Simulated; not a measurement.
# NaCuCl2 (invented, alpha-NaFeO2 type): photoexcited carriers and the lattice, part 2 of 3

Aim: how do the phonons, stress and gap of NaCuCl2 (invented, alpha-NaFeO2 type) respond when electrons are lifted over the gap? The cell was relaxed beforehand at this level; its volume lies 7.1 % under that of the starting entry.

DFT PBEsol, scalar-relativistic, plane waves, PAW.

So far, gap on the ground-state mesh (eV): step 2 (tighter thresholds) 1.49. The relaxed cell has a = 3.750, c = 18.122 Å (conventional setting).

### Step 3. Ground state, excited electrons 0 e/cell

A self-consistent run at this geometry gives its density, potential and energy.

The input, input.yaml:

```yaml
crystal:
  lattice:
    - [1.8750008923, 1.0825324311, 6.0407497471]
    - [-1.8750008923, 1.0825324311, 6.0407497471]
    - [0.0, -2.1650643787, 6.0407498337]
  atoms:
    - { symbol: Na, position: [1.0, 0.0, 0.0] }
    - { symbol: Cu, position: [0.5, 0.5, 0.5] }
    - { symbol: Cl, position: [0.2391567718, 0.2391567718, 0.2391567718] }
    - { symbol: Cl, position: [0.7608432282, 0.7608432282, 0.7608432282] }
kpoints:
  mp_grid: { grid: [9, 9, 9] }
hamiltonian:
  xc: pbesol
scf:
  occupations: { method: fermi_dirac, width: 0.05 }
  n_extra_bands: 10
output:
  forces: true
  stress: true
  eigenvalues: true
  populations: true
```

The run is started by

```console
> dft run input.yaml --threads 4 --pin off --max-ram 8192MiB --backend cpu --events-out ev --progress --plain --runs-dir out
```

Numbers of over 12 decimals in the logs are rounded to 6 here.

Log:

```text
[...]
Crystal: 4 atoms, lattice volume = 73.567 Å³
Basis set: ecut = 420 eV, 1443 PW (Γ), FFT grids on a1−a3, a2−a3, a3, exchange–correlation on 54×54×90 points (8 copies of the dense FFT grid, shifted against one another)
Bands: 31, of which v1, the nominal top of the filled ones, is band 21 counted from 1 (20 counted from 0)
Symmetry: 12 space group operations
[...]
k-points: 85 of 729
[...]
SCF iter   1: F=—  HF=-10190.193343 eV  |F-HF|=—  |Δ(HF+E_count)|=         —  Δρ=1.10e-2  dr2=5.99e-2  ethr=1.77e-3  ⟨swp⟩=5.8  Hψ=11143  notcnv=0  defer=37
[...]
SCF iter   8: F=-10190.175764 eV  HF=-10190.175764 eV  |F-HF|=1.23e-8  |Δ(HF+E_count)|=   6.42e-8  Δρ=7.11e-6  dr2=3.05e-8  ethr=2.38e-10  ⟨swp⟩=8.5  Hψ=10690  notcnv=0
SCF 1 converged in 8 iterations: F = -10190.175764 eV  dr2 = 3.05e-8
[...]
SCF converged after 8 iterations
Free energy (F): -10190.175764 eV
[...]
Internal energy: -10190.175764 eV  (E = F + TS)
E sigma→0 (E₀):  -10190.175764 eV
Entropy (-TS):   -0.000000 eV (-0.000 meV/atom)
Fermi energy:    7.713270 eV
[...]
--- Forces (eV/Å), atoms counted from 1 ---
  atom   1  Na     0.00000000    -0.00000000     0.00000000
  atom   2  Cu     0.00000000     0.00000000    -0.00000000
  atom   3  Cl    -0.00000000     0.00000000     0.00058122
  atom   4  Cl     0.00000000    -0.00000000    -0.00058122
  max |Σ_I F_I| component: 1.08e-19 eV/Å
--- Stress (GPa, compression-positive) ---
        0.003592       0.000000       0.000000
        0.000000       0.003592       0.000000
        0.000000       0.000000       0.005133
  P = ⅓ Tr σ = 0.0041 GPa (0.041 kbar)
--- Band table (eV; the first three rows and the last of 85) ---
  k-point 0: bands = [... 17 lower, 5.8627, 6.0243, 6.8065, 6.8065, 8.3386, 10.4984, 13.6672, 13.6672, ... 6 higher]
  k-point 1: bands = [... 17 lower, 5.9273, 6.0651, 6.7009, 6.7741, 8.8478, 10.9466, 12.8013, 13.9365, ... 6 higher]
  k-point 2: bands = [... 17 lower, 6.0344, 6.1253, 6.5836, 6.7272, 9.9043, 11.4950, 12.3616, 14.1608, ... 6 higher]
  k-point 84: bands = [... 17 lower, 5.9261, 6.0683, 6.6838, 6.8172, 10.1220, 10.7747, 12.7049, 13.5235, ... 6 higher]
--- Löwdin populations: 4 sites ---
  site symbol       q [e]
     0     Na      8.3275
     1     Cu     18.4351
     2     Cl      7.5345
     3     Cl      7.5345
  spilling = 0.004013 (of n_electrons = 42.000000)
```

Elapsed: 4.8 s, on 4 threads of Intel Xeon Platinum 8259CL at 2.50GHz (Skylake/Cascade Lake), shared host; peak memory 0.56 GiB; 17 s of CPU time.

Reading the cycles: dr2 is the Hartree energy of the density residual (eV), the measure of convergence; HF is the Harris–Foulkes estimate of the energy, which meets the free energy F at convergence.

At this level the gap is 1.49 eV on the k-mesh of the self-consistent run, which can miss the band edges.

### Step 4. Phonons, excited electrons 0 e/cell

Small displacements give forces, and their differences give the force constants; the supercell sets the range that they can have.

input.yaml: that of step 3 with these lines changed.

```diff
@@ -18,5 +18,5 @@
 output:
-  forces: true
-  stress: true
   eigenvalues: true
-  populations: true
+phonons:
+  method: fd
+  supercell: [1, 1, 1]
```

Log:

```text
[...]
Crystal: 4 atoms, lattice volume = 73.567 Å³
Basis set: ecut = 420 eV, 1443 PW (Γ), exchange–correlation on 90×90×90 points (8 copies of the dense FFT grid, shifted against one another)
Bands: 31, of which v1, the nominal top of the filled ones, is band 21 counted from 1 (20 counted from 0)
Symmetry: 12 space group operations
k-points: 85 of 729
[...]
SCF iter   1: F=—  HF=-10190.193330 eV  |F-HF|=—  |Δ(HF+E_count)|=         —  Δρ=1.10e-2  dr2=5.99e-2  ethr=1.77e-3  ⟨swp⟩=5.9  Hψ=11177  notcnv=0  defer=30
[...]
SCF iter  11: F=-10190.175764 eV  HF=-10190.175764 eV  |F-HF|=1.82e-12  |Δ(HF+E_count)|=  8.73e-11  Δρ=5.70e-8  dr2=1.45e-12  ethr=1.00e-12  ⟨swp⟩=4.0  Hψ=7282  notcnv=0
SCF 1 converged in 11 iterations: F = -10190.175764 eV  dr2 = 1.45e-12
[...]
Symmetry: 2 space group operations
k-points: 205 of 729 (time reversal used)
[...]
SCF iter   1: F=—  HF=-10190.175747 eV  |F-HF|=—  |Δ(HF+E_count)|=         —  Δρ=1.98e-4  dr2=1.91e-5  ethr=1.75e-8  ⟨swp⟩=3.0  Hψ=24878  notcnv=0  defer=205
eigensolver tolerance schedule calibrated: the retry pair's looser diagonalisation under-reported the residual by θ = 0.62 (0.12/decade); ethr = c·dr2/N_el runs at the constant in force after the calibration composes with the one it found (an armed cap, an earlier calibration), c = 7.3e-2
[...]
SCF iter   2: F=—  HF=-10190.175737 eV  |F-HF|=—  |Δ(HF+E_count)|=   9.62e-6  Δρ=1.06e-4  dr2=5.94e-6  ethr=1.75e-8  ⟨swp⟩=2.0  Hψ=6477  notcnv=0  defer=205
[...]
SCF iter   9: F=-10190.175757 eV  HF=-10190.175757 eV  |F-HF|=3.64e-12  |Δ(HF+E_count)|=    0.00e0  Δρ=2.81e-8  dr2=3.82e-13  ethr=1.00e-12  ⟨swp⟩=5.0  Hψ=21709  notcnv=0
SCF 2 converged in 9 iterations: F = -10190.175757 eV  dr2 = 3.82e-13
[...]
SCF iter   7: F=-10190.175762 eV  HF=-10190.175762 eV  |F-HF|=1.82e-12  |Δ(HF+E_count)|=  1.46e-11  Δρ=8.19e-8  dr2=5.23e-12  ethr=1.00e-12  ⟨swp⟩=4.4  Hψ=24992  notcnv=0
SCF 3 converged in 7 iterations: F = -10190.175762 eV  dr2 = 5.23e-12
[...]
SCF iter   8: F=-10190.175759 eV  HF=-10190.175759 eV  |F-HF|=3.64e-12  |Δ(HF+E_count)|=    0.00e0  Δρ=2.23e-8  dr2=3.16e-13  ethr=1.00e-12  ⟨swp⟩=5.0  Hψ=22556  notcnv=0
SCF 4 converged in 8 iterations: F = -10190.175759 eV  dr2 = 3.16e-13
[...]
SCF iter   4: F=-10190.175758 eV  HF=-10190.175758 eV  |F-HF|=1.82e-12  |Δ(HF+E_count)|=  1.82e-12  Δρ=7.14e-8  dr2=1.64e-12  ethr=1.00e-12  ⟨swp⟩=4.0  Hψ=24854  notcnv=0
SCF 5 converged in 4 iterations: F = -10190.175758 eV  dr2 = 1.64e-12
SCF converged after 11 iterations
Free energy (F): -10190.175764 eV
[...]
Internal energy: -10190.175764 eV  (E = F + TS)
E sigma→0 (E₀):  -10190.175764 eV
Entropy (-TS):   -0.000000 eV (-0.000 meV/atom)
Fermi energy:    7.713155 eV
[...]
--- Forces (eV/Å), atoms counted from 1 ---
  atom   1  Na     0.00000000    -0.00000000    -0.00000000
  atom   2  Cu     0.00000000     0.00000000    -0.00000000
  atom   3  Cl    -0.00000000     0.00000000     0.00062689
  atom   4  Cl     0.00000000    -0.00000000    -0.00062689
  max |Σ_I F_I| component: 2.17e-19 eV/Å
--- Band table (eV; the first three rows and the last of 85) ---
  k-point 0: bands = [... 17 lower, 5.8625, 6.0241, 6.8063, 6.8063, 8.3386, 10.4983, 13.6672, 13.6672, ... 6 higher]
  k-point 1: bands = [... 17 lower, 5.9271, 6.0650, 6.7007, 6.7739, 8.8478, 10.9466, 12.8012, 13.9364, ... 6 higher]
  k-point 2: bands = [... 17 lower, 6.0342, 6.1251, 6.5834, 6.7271, 9.9042, 11.4950, 12.3615, 14.1607, ... 6 higher]
  k-point 84: bands = [... 17 lower, 5.9259, 6.0681, 6.6836, 6.8171, 10.1220, 10.7746, 12.7049, 13.5234, ... 6 higher]
--- Phonons: 4 displaced members + reference (amplitude 0.0025 Å, Σ member SCF iterations 28) ---
  symmetry images taken by strict's conditions (phonons.symmetry_images: auto; settled by no image being taken that strict refuses)
  ASR residual: 7.341e-4 → 0.000e0 eV/Å²; symmetrization residual: 5.755e-4 eV/Å²
  largest component of a force at the reference: 6.3e-4 eV/Å
  ASR residual per site (eV/Å²): 7.01e-4 7.34e-4 6.55e-5 6.55e-5
  Γ frequencies (cm⁻¹): 0.00 0.00 0.00 34.41 34.41 64.27 82.82 82.82 161.37 161.37 193.65 215.14
  density of states and harmonic sums: on the 19×19×19 q-mesh, interpolated from the force constants of a 1×1×1 supercell (no non-analytic term)
  largest difference from the sums on the solved wave vectors: F 6.59e-1 eV, S 9.17e-4 and C_V 2.58e-4 eV/K
  zero-point energy: 0.073943 eV/cell   skipped modes (ω ≤ 0): 3   left out of the sums: 3.64e-5 of the cell's modes: C_V's classical limit lies that fraction below 3 k_B per atom; for a crystal, a wire or a layer, F and S can be off by more, and a phonons.interpolated_qmesh denser along its periods is the remedy for the sampling
```

Elapsed: 57 s, on 4 threads; peak memory 0.93 GiB; 3.6 min of CPU time.

Numbers from this step:

| Quantity | Value |
| --- | --- |
| point group | -3m |

### Step 5. Self-consistent run, excited carriers

input.yaml: that of step 4 with these lines changed.

```diff
@@ -15,8 +15,8 @@
 scf:
-  occupations: { method: fermi_dirac, width: 0.05 }
+  occupations: { method: fermi_dirac, width: 0.05, conduction_electrons: 0.04 }
   n_extra_bands: 10
 output:
+  forces: true
+  stress: true
   eigenvalues: true
-phonons:
-  method: fd
-  supercell: [1, 1, 1]
+  populations: true
```

Log:

```text
[...]
Crystal: 4 atoms, lattice volume = 73.567 Å³
Basis set: ecut = 420 eV, 1443 PW (Γ), FFT grids on a1−a3, a2−a3, a3, exchange–correlation on 54×54×90 points (8 copies of the dense FFT grid, shifted against one another)
Bands: 32, of which v1, the nominal top of the filled ones, is band 21 counted from 1 (20 counted from 0)
Symmetry: 12 space group operations
[...]
k-point 2: bands = [... 17 lower, 5.9166, 6.0116, 6.4724, 6.6216, 9.8860, 11.4798, 12.3475, 14.1499, ... 7 higher]
  k-point 84: bands = [... 17 lower, 5.8089, 5.9592, 6.5777, 6.7132, 10.0962, 10.7647, 12.6997, 13.5031, ... 7 higher]
--- Löwdin populations: 4 sites ---
  site symbol       q [e]
     0     Na      8.3406
     1     Cu     18.4219
     2     Cl      7.5355
     3     Cl      7.5355
  spilling = 0.003966 (of n_electrons = 42.000000)
[key lines of the parts left out:]
SCF converged after 10 iterations
Free energy (F): -10190.104278 eV
Fermi energy:    7.881421 (holes 6.850389, electrons 8.912454) eV
P = ⅓ Tr σ = 0.3832 GPa (3.832 kbar)
```

It took 6 s on 4 threads; peak memory 0.54 GiB.

### Step 6. Phonons, excited electrons 0.04 e/cell

input.yaml: that of step 5 with these lines changed.

```diff
@@ -18,5 +18,5 @@
 output:
-  forces: true
-  stress: true
   eigenvalues: true
-  populations: true
+phonons:
+  method: fd
+  supercell: [1, 1, 1]
```

Log:

```text
[...]
Crystal: 4 atoms, lattice volume = 73.567 Å³
Basis set: ecut = 420 eV, 1443 PW (Γ), exchange–correlation on 90×90×90 points (8 copies of the dense FFT grid, shifted against one another)
Bands: 32, of which v1, the nominal top of the filled ones, is band 21 counted from 1 (20 counted from 0)
Symmetry: 12 space group operations
k-points: 85 of 729
[...]
k-point 2: bands = [... 17 lower, 5.9166, 6.0116, 6.4724, 6.6216, 9.8861, 11.4798, 12.3475, 14.1499, ... 7 higher]
  k-point 84: bands = [... 17 lower, 5.8089, 5.9592, 6.5777, 6.7132, 10.0962, 10.7647, 12.6997, 13.5031, ... 7 higher]
[...]
ASR residual: 3.013e-4 → 0.000e0 eV/Å²; symmetrization residual: 4.717e-5 eV/Å²
  largest component of a force at the reference: 5.1e-3 eV/Å
  ASR residual per site (eV/Å²): 1.10e-4 3.01e-4 1.09e-5 1.09e-5
[...]
[key lines of the parts left out:]
SCF converged after 12 iterations
Free energy (F): -10190.104278 eV
Fermi energy:    7.881437 (holes 6.850398, electrons 8.912477) eV
```

It took 58 s on 4 threads; peak memory 0.92 GiB; 3.6 min of CPU time.

### Step 7. Self-consistent run, excited carriers

input.yaml, the sections that differ from step 6:

```yaml
scf:
  occupations: { method: fermi_dirac, width: 0.05, conduction_electrons: 0.16 }
  n_extra_bands: 10
output:
  forces: true
  stress: true
  eigenvalues: true
  populations: true
# crystal, kpoints, hamiltonian: as in step 6
# phonons: removed
```

Log:

```text
[...]
Crystal: 4 atoms, lattice volume = 73.567 Å³
Basis set: ecut = 420 eV, 1443 PW (Γ), FFT grids on a1−a3, a2−a3, a3, exchange–correlation on 54×54×90 points (8 copies of the dense FFT grid, shifted against one another)
Bands: 32, of which v1, the nominal top of the filled ones, is band 21 counted from 1 (20 counted from 0)
Symmetry: 12 space group operations
[...]
k-point 2: bands = [... 17 lower, 5.5867, 5.6921, 6.1633, 6.3301, 9.8386, 11.4416, 12.3125, 14.1241, ... 7 higher]
  k-point 84: bands = [... 17 lower, 5.4796, 5.6528, 6.2839, 6.4264, 10.0292, 10.7400, 12.6906, 13.4502, ... 7 higher]
--- Löwdin populations: 4 sites ---
  site symbol       q [e]
     0     Na      8.3703
     1     Cu     18.3944
     2     Cl      7.5356
     3     Cl      7.5356
  spilling = 0.003905 (of n_electrons = 42.000000)
[key lines of the parts left out:]
SCF converged after 11 iterations
Free energy (F): -10189.782459 eV
Fermi energy:    8.039036 (holes 6.480686, electrons 9.597385) eV
P = ⅓ Tr σ = 1.5111 GPa (15.111 kbar)
```

It took 6.7 s on 4 threads; peak memory 0.53 GiB; 24 s of CPU time.

### Step 8. Phonons, excited electrons 0.16 e/cell

input.yaml: that of step 7 with these lines changed.

```diff
@@ -18,5 +18,5 @@
 output:
-  forces: true
-  stress: true
   eigenvalues: true
-  populations: true
+phonons:
+  method: fd
+  supercell: [1, 1, 1]
```

Log:

```text
[...]
Crystal: 4 atoms, lattice volume = 73.567 Å³
Basis set: ecut = 420 eV, 1443 PW (Γ), exchange–correlation on 90×90×90 points (8 copies of the dense FFT grid, shifted against one another)
Bands: 32, of which v1, the nominal top of the filled ones, is band 21 counted from 1 (20 counted from 0)
Symmetry: 12 space group operations
k-points: 85 of 729
[...]
k-point 2: bands = [... 17 lower, 5.5866, 5.6921, 6.1633, 6.3301, 9.8386, 11.4416, 12.3125, 14.1240, ... 7 higher]
  k-point 84: bands = [... 17 lower, 5.4796, 5.6527, 6.2839, 6.4263, 10.0291, 10.7399, 12.6906, 13.4502, ... 7 higher]
[...]
ASR residual: 1.226e-3 → 0.000e0 eV/Å²; symmetrization residual: 2.222e-4 eV/Å²
  largest component of a force at the reference: 8.7e-3 eV/Å
  ASR residual per site (eV/Å²): 1.23e-3 5.07e-4 1.83e-5 1.83e-5
[...]
[key lines of the parts left out:]
SCF converged after 16 iterations
Free energy (F): -10189.782459 eV
Fermi energy:    8.039011 (holes 6.480651, electrons 9.597370) eV
```

It took 66 s on 4 threads; peak memory 0.92 GiB.

(Part 2 of 3 ends here.)

[Launcher and loader lines and one remark on files are left out of these logs.]

[Logs are printed without paths, hosts, clocks, repeated set-up lines and the standing remarks that a program may print on its own settings, such as how far it seeks lower states.]

[Hosts, paths, dates, database ids (printed as entryN), source tags and the programs' standing remarks are cut or masked in the printed files.]
